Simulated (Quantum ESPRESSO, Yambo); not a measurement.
# Quasiparticle gap of TiO2 (1T monolayer) in Yambo, part 2 of 2

Aim: the G0W0 gap of TiO2 (1T monolayer) on PBE, step by step.

Quantum ESPRESSO 7.5 and Yambo 5.3.0; PBE and many-body steps on it, plane waves. Known limits of the many-body steps: not at the basis limit.

So far. Step 3 (Bands along the symmetry lines): The gap is 2.755 eV, as in the run before at this level. Step 4 (Empty states on the mesh, 9×9×1 mesh, 42 bands): On this mesh the gap is 2.780 eV.

## 5. Conversion and set-up

This step: Yambo 5.3.0; conversion and set-up on PBE, plane waves, norm-conserving pseudopotentials.

The states are converted to the many-body program's format and the q mesh is built.

On the command line:

```bash
> (cd o/x.save; p2y > p2y.log; mv SAVE ../..); yambo > setup.log
```

What it wrote:

```text
 Yambo, version 5.3.0

 [02] CORE Variables Setup
 =========================

  [02.01] Unit cells
  ==================

  Cell kind             :  HCP
  Atoms in the cell     :  Ti  O
  number of Ti atoms    :  1
  number of O  atoms    :  2

  List of atomic masses
  Mass of Ti    :  47.86700
  Mass of O     :  15.99900

  List of atomic coordinates    : [cc]
  Ti1       :   0.00000   0.00000  13.22808  order 1
  O1       : -0.59736E-09   3.2609       15.046      order 2
  O2       :   2.82405   1.63047  11.41012  order 3

  Alat factors          :   5.64810   4.89140  26.45617 [a.u.]
  Direct lattice volume :  730.9077 [a.u.]
  Direct lattice vectors:  A[ 1 ]  A[ 2 ]  A[ 3 ]
   A[ 1 ]:   1.0000      0.77267E-10   0.0000      [iru]
    5.6481      0.37795E-09   0.0000      [cc]
   A[ 2 ]: -0.500000  1.000000  0.000000  [iru]
  -2.824051  4.891399  0.000000  [cc]
   A[ 3 ]:  0.000000  0.000000  1.000000  [iru]
    0.00000   0.00000  26.45617  [cc]

  Recip. lattice volume :  0.339373 [a.u.]
  Recip. lattice vectors:  B[ 1 ]  B[ 2 ]  B[ 3 ]
   B[ 1 ]:  1.000000  0.500000  0.000000  [iku]
   1.112442  0.642269 -0.000000  [cc]
   B[ 2 ]: -0.77267E-10   1.0000       0.0000      [iku]
  -0.85955E-10   1.2845       0.0000      [cc]
   B[ 3 ]:  0.000000  0.000000  1.000000  [iku]
   0.000000 -0.000000  0.237494  [cc]

  [02.02] Symmetries
  ==================

  Inversion symmetry    : yes
  Spatial inversion     : yes
  Inversion index       :   7
  K-space Time-reversal : no
  Magnetic symmetries   : no
  Group table correct   : yes
  Symmetries units      :  [cc]

   [S  1]:   1.0000     -0.31645E-26   0.0000      0.51500E-16   1.0000       0.0000       0.0000       0.0000       1.0000
   [S  2]:   1.0000      0.13383E-09   0.0000      0.19317E-09  -1.0000       0.0000       0.0000       0.0000      -1.0000
   [S  3]: -0.500000  0.866025  0.000000 -0.866025 -0.500000  0.000000  0.000000  0.000000  1.000000
[...]
[S 11]:  0.500000  0.866025  0.000000  0.866025 -0.500000  0.000000  0.000000  0.000000  1.000000
   [S 12]:  0.500000 -0.866025  0.000000 -0.866025 -0.500000  0.000000  0.000000  0.000000  1.000000

  [02.03] Reciprocal space
  ========================

  nG shells         :   3201
  nG charge         :   65559
  nG WFs            :  10319
  nC WFs            :   8203
  G-vecs. in first 80 shells:  [ Number ]
     1    3    5    7    9   11   17   29   41
    43   55   67   69   81   83   95  107  109
   115  127  139  151  163  165  177  189  201
[...]
777   789   801   813   837   849   861   863
  ...
  Shell energy in first 80 shells:  [ mHa ]
[...]
6028.94      6120.25      6226.35      6345.39      6352.56      6480.17      6536.11      6712.48      6790.39
    7157.01      7170.41      7219.65      7241.15      7361.12      7425.16      7453.37      7537.97      7580.04
[...]
WF components:   8165
  K [ 3]         [rlu]:  0.47044E-26  0.22222       0.0000
         WF components:   8168
[...]
K [ 8]         [rlu]:  0.111111  0.333333  0.000000
[...]
K [ 9]         [rlu]:  0.111111  0.444444  0.000000
[...]
K [10]         [rlu]:  0.222222  0.222222  0.000000
[...]
K [11]         [rlu]:  0.222222  0.333333  0.000000
         WF components:   8203
  K [12]         [rlu]:  0.333333  0.333333  0.000000
         WF components:   8202

  [02.05] Energies & Occupations
  ==============================

  [X] === General ===
  [X] Electronic Temperature                        :  0.000000  0.000000 [eV K]
  [X] Bosonic    Temperature                        :  0.000000  0.000000 [eV K]
  [X] Finite Temperature mode                       : no
  [X] El. density                                   :  0.22159E+24 [cm-3]
  [X] Fermi Level                                   : -3.513531 [eV]

  [X] === Gaps and Widths ===
  [X] Conduction Band Min                           :  2.779796 [eV]
  [X] Valence Band Max                              :  0.000000 [eV]
  [X] Filled Bands                                  :  12
  [X] Empty Bands                                   :   13   42
  [X] Direct Gap                                    :  2.928255 [eV]
  [X] Direct Gap localized at k                     :  1
  [X] Indirect Gap                                  :  2.779796 [eV]
  [X] Indirect Gap between kpts                     :   7   1
  [X] Last valence band width                       :  1.029361 [eV]
  [X] 1st conduction band width                     :  0.634218 [eV]

  E @ K [ 1]:  [eV]
  -56.26733 -32.55105 -32.27181 -32.27181 -17.33197 -15.54144  -3.59216  -3.59216
[...]
occ @ K [ 1]
[...]
E @ K [ 2]:  [eV]
[...]
occ @ K [ 2]
[...]
E @ K [ 3]:  [eV]
[...]
occ @ K [ 3]
[...]
E @ K [ 8]:  [eV]
[...]
occ @ K [ 8]
[...]
E @ K [ 9]:  [eV]
[...]
occ @ K [ 9]
[...]
E @ K [10]:  [eV]
[...]
occ @ K [10]
[...]
E @ K [11]:  [eV]
[...]
occ @ K [11]
[...]
E @ K [12]:  [eV]
[...]
occ @ K [12]
[...]
2.000000  2.000000  2.000000  2.000000  0.000000  0.000000  0.000000  0.000000
   0.000000  0.000000  0.000000  0.000000  0.000000  0.000000  0.000000  0.000000

 [03] Transferred momenta grid and indexing
 ==========================================

 IBZ Q-points                                      :  12
 BZ  Q-points                                      :   81

 K/Q-points units:
 rlu = crystal or reduced units; cc = cartesian coordinates; iku = interal k-units

 Q [ 1]         [rlu]:  0.000000  0.000000  0.000000
 Q [ 2]         [rlu]:  0.66075E-17  0.11111       0.0000
 Q [ 3]         [rlu]:  0.13215E-16  0.22222       0.0000
[...]
Q [ 8]         [rlu]:  0.111111  0.333333  0.000000
 Q [ 9]         [rlu]:  0.111111  0.444444  0.000000
 Q [10]         [rlu]:  0.222222  0.222222  0.000000
 Q [11]         [rlu]:  0.222222  0.333333  0.000000
 Q [12]         [rlu]:  0.333333  0.333333  0.000000

  [03.01] X indexes
  =================

   [03.01.01] Sigma indexes
   ========================

 [06] Game Over & Game summary
```

## 6. Screening and self-energy, 9×9×1 mesh, 42 bands, screening to 74.8 eV

G0W0 replaces the xc potential by the self-energy, built once from these orbitals. Only a window of levels is corrected, while the sums run over the empty bands that the input names.

This step: G0W0 on PBE, plane waves, norm-conserving pseudopotentials.

gw1.in reads:

```
HF_and_locXC
gw0
dyson
ppa
em1d
rim_cut
rim_w
RandQpts= 3000000
RandGvec= 100 RL
CUTGeo= "slab z"
RandGvecW= 9 RL
EXXRLvcs= 76 Ry
VXCRLvcs= 304 Ry
Chimod= "HARTREE"
% BndsRnXp
 1 | 42 |
%
NGsBlkXp= 5.5 Ry
% LongDrXp
 1 | 1 | 0 |
%
% GbndRnge
 1 | 42 |
%
DysSolver= "n"
ExtendOut
PPAPntXp= 27.21138 eV
% QPkrange
 1 | 12 | 7 | 17 |
%
```

On the command line:

```bash
> OMP_NUM_THREADS=1 mpirun -n 4 yambo -F gw1.in -J gw1 -C gw1 > gw1.log
```

What it wrote:

```text
 Yambo, version 5.3.0

 [02] CORE Variables Setup
 =========================

  [... cell, symmetries and grids as in the set-up ...]

  [02.05] Energies & Occupations
  ==============================

  [X] === General ===
  [X] Electronic Temperature                        :  0.000000  0.000000 [eV K]
  [X] Bosonic    Temperature                        :  0.000000  0.000000 [eV K]
  [X] Finite Temperature mode                       : no
  [X] El. density                                   :  0.22159E+24 [cm-3]
  [X] Fermi Level                                   : -3.513531 [eV]

  [X] === Gaps and Widths ===
  [X] Conduction Band Min                           :  2.779796 [eV]
  [X] Valence Band Max                              :  0.000000 [eV]
  [X] Filled Bands                                  :  12
  [X] Empty Bands                                   :   13   42
  [X] Direct Gap                                    :  2.928255 [eV]
  [X] Direct Gap localized at k                     :  1
  [X] Indirect Gap                                  :  2.779796 [eV]
  [X] Indirect Gap between kpts                     :   7   1
  [X] Last valence band width                       :  1.029361 [eV]
  [X] 1st conduction band width                     :  0.634218 [eV]

 [03] Transferred momenta grid and indexing
 ==========================================

 IBZ Q-points                                      :  12
 BZ  Q-points                                      :   81

 K/Q-points units:
 rlu = crystal or reduced units; cc = cartesian coordinates; iku = interal k-units

 Q [ 1]         [rlu]:  0.000000  0.000000  0.000000
 Q [ 2]         [rlu]:  0.66075E-17  0.11111       0.0000
 Q [ 3]         [rlu]:  0.13215E-16  0.22222       0.0000
 Q [ 4]         [rlu]:  0.19822E-16  0.33333       0.0000
 Q [ 5]         [rlu]:  0.26430E-16  0.44444       0.0000
 Q [ 6]         [rlu]:  0.111111  0.111111  0.000000
 Q [ 7]         [rlu]:  0.111111  0.222222  0.000000
 Q [ 8]         [rlu]:  0.111111  0.333333  0.000000
 Q [ 9]         [rlu]:  0.111111  0.444444  0.000000
 Q [10]         [rlu]:  0.222222  0.222222  0.000000
 Q [11]         [rlu]:  0.222222  0.333333  0.000000
 Q [12]         [rlu]:  0.333333  0.333333  0.000000

 [04] Coloumb potential Random Integration (RIM)
 ===============================================

 Performing RIM of v_slab

  [04.01] RIM initialization
  ==========================

  * Diagonal components only detected *

  8 x (sBL volume)        :  0.033518 [a.u.]
  sBZ random points       :  3000000
  Points outside the sBZ  :  24000829
  RL volume               :  0.339373 [a.u.]
  Integrated volume       :  0.339361 [a.u.]

  [04.02] RIM integrals
  =====================

  Gamma point sphere radius             :  0.033513 [a.u.]
  Points outside the sphere             :  2398884
  [Int_sBZ(q=0) 1/q^2]*(Vol_sBZ)^(-1/3) =:  7.312060
                                 should be <:  7.795600

  Summary of Coulomb integrals for non-metallic bands |Q|[au] RIM/Bare

  Q [1] 0.100000E-4 0.937973 * Q [2] 0.142726 0.924876
  Q [6] 0.247209 0.999043 * Q [3] 0.285453 1.006652
  Q [7] 0.377618 1.011878 * Q [4] 0.428179 1.011352
  Q [10] 0.494419 1.009933 * Q [8] 0.514607 1.009393
  Q [5] 0.570906 1.008027 * Q [11] 0.622130 1.006980
  Q [9] 0.654054 1.006364 * Q [12] 0.741628 1.005046
  Non-periodic chartesian directions : none
  Optical renormalization            :  26.45617 [au]
  Polarizability dimension           : length

 [05] Coloumb potential CutOffslab
 =================================

 Cut directionsZ
 Slab Cutoff:Z
 Symmetry test passed : yes

 [06] Dipoles
 ============

  [06.01] Setup: observables and procedures
  =========================================

 [07] Dynamic Dielectric Matrix (PPA)
 ====================================

 [WR./gw1//ndb.pp]---------------------------------------------------------------
  Brillouin Zone Q/K grids (IBZ/BZ)                :   12   81   12   81
  RL vectors                                       :  10333 [WF]
  Coulomb cutoff potential                         : slab z
  Electronic Temperature                           :  0.000000 [K]
  Bosonic    Temperature                           :  0.000000 [K]
  PPA    diel. fun.  energies                      : Perdew, Burke & Ernzerhof(X)+Perdew, Burke & Ernzerhof(C)
  wavefunctions                                    : Perdew, Burke & Ernzerhof(X)+Perdew, Burke & Ernzerhof(C)
  Global Gauge                                     : length
  X matrix size                                    :  189
  X band range                                     :    1   42
  X e/h energy range                               : -1.000000 -1.000000 [eV]
  X Time ordering                                  : R
  X Hxc Kernel                                     : HARTREE
  X Drude frequency                                :  0.000000  0.000000
  X poles                                          :  100.0000 [o/o]
  RL vectors in the sum                            :  10333
  [r,Vnl] included                                 : yes
  Field direction                                  :  0.707107E-5  0.707107E-5   0.00000
  BZ energy Double Grid                            : no
  BZ energy DbGd points                            : 0
  BZ Q point size factor                           : -1.000000
  X Optical Averaged directions                    : none

 [08] Local Exchange-Correlation + Non-Local Fock
 ================================================

 [VXC] Plane waves :   65559
 [EXS] Plane waves :   8203

 QP @ state[ 1 ] K range:   1  12
 QP @ state[ 1 ] b range:   7  17

 [xc] Functional : Perdew, Burke & Ernzerhof(X)+Perdew, Burke & Ernzerhof(C)
 [xc] LIBXC used to calculate xc functional
  PP Number of Atomic Species                      :  2
  NLCC RL compoments                               :   65559
  PP Number of Atomic Species                      :  2
  NLCC RL compoments                               :   65559

 [xc] E_xc :  -14.27425 [Ha]
      E_xc :  -28.54849 [Ry]

  Local XC kind (lXC) : Perdew, Burke & Ernzerhof(X)+Perdew, Burke & Ernzerhof(C)
  Non-Local XC kind (nlXC) : Hartree-Fock

  Corrections @ K [1] :  [eV]
 <7|nlXC|7> = -24.40270  0.91265E-17 <7|lXC|7> = -19.27099  0.47204E-16
 <8|nlXC|8> = -24.40270 -0.62160E-17 <8|lXC|8> = -19.27099 -0.94408E-16
 <9|nlXC|9> = -23.05853  0.54736E-18 <9|lXC|9> = -17.41000  0.33218E-31
 <10|nlXC|10> = -23.26220 -0.33193E-16 <10|lXC|10> = -18.27140  0.62406E-31
 <11|nlXC|11> = -25.19171  0.13003E-17 <11|lXC|11> = -20.53864  0.13638E-29
 <12|nlXC|12> = -25.19173  0.34683E-17 <12|lXC|12> = -20.53866 -0.11801E-16
 <13|nlXC|13> = -12.23903 -0.11105E-17 <13|lXC|13> = -20.45878  0.18882E-15
 <14|nlXC|14> = -12.23901 -0.10148E-17 <14|lXC|14> = -20.45872 -0.37763E-15
 <15|nlXC|15> = -12.71314  0.11765E-17 <15|lXC|15> = -21.17138 -0.75527E-15
 <16|nlXC|16> = -15.42955 -0.26700E-20 <16|lXC|16> = -23.34240 -0.47204E-16
[...]
Corrections @ K [2] :  [eV]
[...]
Corrections @ K [3] :  [eV]
[...]
Corrections @ K [4] :  [eV]
[...]
Corrections @ K [5] :  [eV]
[...]
[... 6 further k-points ...]
  Corrections @ K [12] :  [eV]
[...]
<13|nlXC|13> = -11.72537  0.23570E-18 <13|lXC|13> = -20.22075  0.56645E-15
 <14|nlXC|14> = -13.15790 -0.44839E-18 <14|lXC|14> = -21.58343 -0.74798E-31
 <15|nlXC|15> = -13.15784 -0.10645E-17 <15|lXC|15> = -21.58330  0.50949E-31
 <16|nlXC|16> = -14.76620 -0.83452E-18 <16|lXC|16> = -22.93001 -0.35403E-16
 <17|nlXC|17> = -14.76607 -0.74315E-19 <17|lXC|17> = -22.92971 -0.18882E-15

  [08.01] Hartree-Fock occupations report
  =======================================

  [Hartree-Fock] === General ===
  [Hartree-Fock] Electronic Temperature             :  0.000000  0.000000 [eV K]
  [Hartree-Fock] Bosonic    Temperature             :  0.000000  0.000000 [eV K]
  [Hartree-Fock] Finite Temperature mode            : no
  [Hartree-Fock] El. density                        :  0.22159E+24 [cm-3]
  [Hartree-Fock] Fermi Level                        : -3.513531 [eV]

  [Hartree-Fock] === Gaps and Widths ===
  [Hartree-Fock] Conduction Band Min                :  10.66439 [eV]
  [Hartree-Fock] Valence Band Max                   : -4.801522 [eV]
  [Hartree-Fock] Filled Bands                       :  12
  [Hartree-Fock] Empty Bands                        :   13   42
  [Hartree-Fock] Direct Gap                         :  15.62561 [eV]
  [Hartree-Fock] Direct Gap localized at k          :  3
  [Hartree-Fock] Indirect Gap                       :  15.46591 [eV]
  [Hartree-Fock] Indirect Gap between kpts          :   1   5
  [Hartree-Fock] Last valence band width            :  1.463589 [eV]
  [Hartree-Fock] 1st conduction band width          :  0.850211 [eV]

 [09] Dyson equation: Newton solver
 ==================================

  [09.01] RIM-W interpolation
  ===========================

  [WARNING] RIM-W works only for 2D semiconductors with slab cutoff
  Found compatible q grid: 2D
  q_min[ 1 ]:  0.11111      0.38538E-11   0.0000     [rlu]
   0.111111  0.055556  0.000000 [iku]
  q_min[ 2 ]:  0.66075E-17  0.11111       0.0000     [rlu]
  -0.85852E-11  0.11111       0.0000     [iku]
  G-vectors :   9
  G-vectors loaded:   61
  Number of interpolated frequencies:  2

  Evaluating coefficients q = 0
  Evaluating coefficients q = 0

  [09.02] RIM-W integrals
  =======================

  8 x (sBL volume)        :  0.033518 [a.u.]
  sBZ random points       :  3000000
  Points outside the sBZ  :  24000829
  RL volume               :  0.339373 [a.u.]
  Integrated volume       :  0.339361 [a.u.]

  [09.03] RIM integrals
  =====================

  Comparison between head Wc = W - v averages: < Wc > [au] RIM-W/RIM

   < -Wc [Q = 1] > 0.192353E-1 0.154322E-4 * < -Wc [Q = 2] > 0.004434 0.004306
   < -Wc [Q = 3] > 0.924012E-3 0.909519E-3 * < -Wc [Q = 4] > 0.325585E-3 0.322417E-3
   < -Wc [Q = 5] > 0.148173E-3 0.147255E-3 * < -Wc [Q = 6] > 0.001313 0.001289
   < -Wc [Q = 7] > 0.453375E-3 0.448341E-3 * < -Wc [Q = 8] > 0.197543E-3 0.196212E-3
   < -Wc [Q = 9] > 0.100155E-3 0.996492E-4 * < -Wc [Q = 10] > 0.220292E-3 0.218721E-3
   < -Wc [Q = 11] > 0.115401E-3 0.114807E-3 * < -Wc [Q = 12] > 0.683190E-4 0.680159E-4

  Comparison between head Wc = W - v averages: < Wc > [au] RIM-W/RIM

   < -Wc [G = 1,G`=0] > 0.192353E-1 0.154322E-4 * < -Wc [G = 2,G`=0] >-0.001292 0.000000
   < -Wc [G = 3,G`=0] >-0.001292 0.000000 * < -Wc [G = 4,G`=0] > 0.574613E-4  0.00000
   < -Wc [G = 5,G`=0] > 0.574569E-4  0.00000 * < -Wc [G = 6,G`=0] > 0.907885E-5  0.00000
   < -Wc [G = 7,G`=0] > 0.908885E-5  0.00000 * < -Wc [G = 8,G`=0] >-0.943855E-5  0.00000
   < -Wc [G = 9,G`=0] >-0.943994E-5  0.00000

 [10] G0W0 (W PPA)
 =================

 [  GW  ] Bands range     :    1   42
 [GW/PPA] G damping       :  0.100000 [eV]

 QP @ state[ 1 ] K range:   1  12
 QP @ state[ 1 ] b range:   7  17

  Sc/G bands                                       :    1   42
  Sc/G damping                                     :  0.100000 ev
  Sc bands terminator                              : no
  Sx RL components                                 :   8203

  QP @ state[ 1 ] K range                          :   1  12
  QP @ state[ 1 ] b range                          :   7  17
  GF energies kind                                 : Perdew, Burke & Ernzerhof(X)+Perdew, Burke & Ernzerhof(C)
  GF WF`s kind                                     : Perdew, Burke & Ernzerhof(X)+Perdew, Burke & Ernzerhof(C)
  Xs energies kind                                 : Perdew, Burke & Ernzerhof(X)+Perdew, Burke & Ernzerhof(C)
  Xs WF`s kind                                     : Perdew, Burke & Ernzerhof(X)+Perdew, Burke & Ernzerhof(C)

 [14] Game Over & Game summary
```

This step gave:

```
G0W0 gap on the mesh                         : 5.360 eV
starting gap on the mesh                     : 2.780 eV
k of the valence top                         : 0.1111, 0.2222, 0
k of the conduction bottom                   : 0, 0, 0
least direct G0W0 gap on the computed points : 5.445 eV
Z at the valence top                         : 0.7472
Z at the conduction bottom                   : 0.7520
```

The gap on the mesh goes from 2.78 eV to 5.36 eV, a correction of +2.58 eV. The start differs from the 2.75 eV found before because the two sample other k points.

Limits: finite bands, cutoff and mesh. v1 is the top filled band, c1 the lowest empty one. The levels before and after the correction (eV, zero at the valence-band top of each column):

```
           conduction bottom  valence top
Kohn-Sham               2.78         0.00
     G0W0               5.36         0.00
```

```csv
,level,energy (eV)
Kohn-Sham,Γ v3,-0.607
Kohn-Sham,Γ v2-v1,-0.148
Kohn-Sham,Γ c1-c2,2.780
Kohn-Sham,Γ c3,4.493
Kohn-Sham,(0.111 0.222 0) v3,-1.946
Kohn-Sham,(0.111 0.222 0) v2,-1.343
Kohn-Sham,(0.111 0.222 0) v1,0.000
Kohn-Sham,(0.111 0.222 0) c1,3.377
Kohn-Sham,(0.111 0.222 0) c2,3.683
Kohn-Sham,(0.111 0.222 0) c3,4.076
G0W0,Γ v3,-0.815
G0W0,Γ v2-v1,-0.085
G0W0,Γ c1-c2,5.360
G0W0,Γ c3,7.040
G0W0,(0.111 0.222 0) v3,-2.144
G0W0,(0.111 0.222 0) v2,-1.367
G0W0,(0.111 0.222 0) v1,0.000
G0W0,(0.111 0.222 0) c1,5.888
G0W0,(0.111 0.222 0) c2,6.263
G0W0,(0.111 0.222 0) c3,6.753
```

## 7. Where the time went

Times are wall times on the hardware named with each run, good to a factor of about two.

```
                          step     time  memory (GiB)
                  ground state     12 s          0.43
bands along the symmetry lines    5.9 s          0.35
      empty states on the mesh    6.1 s          0.43
```

## 8. Outcome

| Quantity | Value |
| --- | --- |
| PBE gap | 2.75 eV, indirect |
| G0W0 gap on the mesh | 5.36 eV |
| G0W0 gap over the zone (rigid shift) | 5.33 eV |
| GW settings | 9×9×1 mesh, 42 bands, screening to 74.8 eV, Godby-Needs plasmon pole |
| known limits | not at the basis limit |

G0W0 moves the gap on the mesh from 2.78 eV to 5.36 eV (+2.58 eV), with Z of 0.75 and 0.75 at the edges. The mesh misses the band edges by 0.03 eV in all; a rigid shift gives 5.33 eV for the zone. The dearest step here is «screening and self-energy». Bands and cutoff are finite, so the gap is not at the basis limit. The miss can reach some tenths of an eV and take either sign; the mesh is an error of its own.

[Paths, hosts, dates, memory and timing lines, banners, echoed tables and standing remarks are left out of the program output.]

[Logs are printed without paths, hosts, clocks, repeated set-up lines and the standing remarks that a program may print on its own settings, such as how far it seeks lower states.]

[Runs of the session that timed out or met a known fault of the program may be left out.]

[Hosts, paths, dates, database ids (printed as entryN), source tags and the programs' standing remarks are cut or masked in the printed files.]
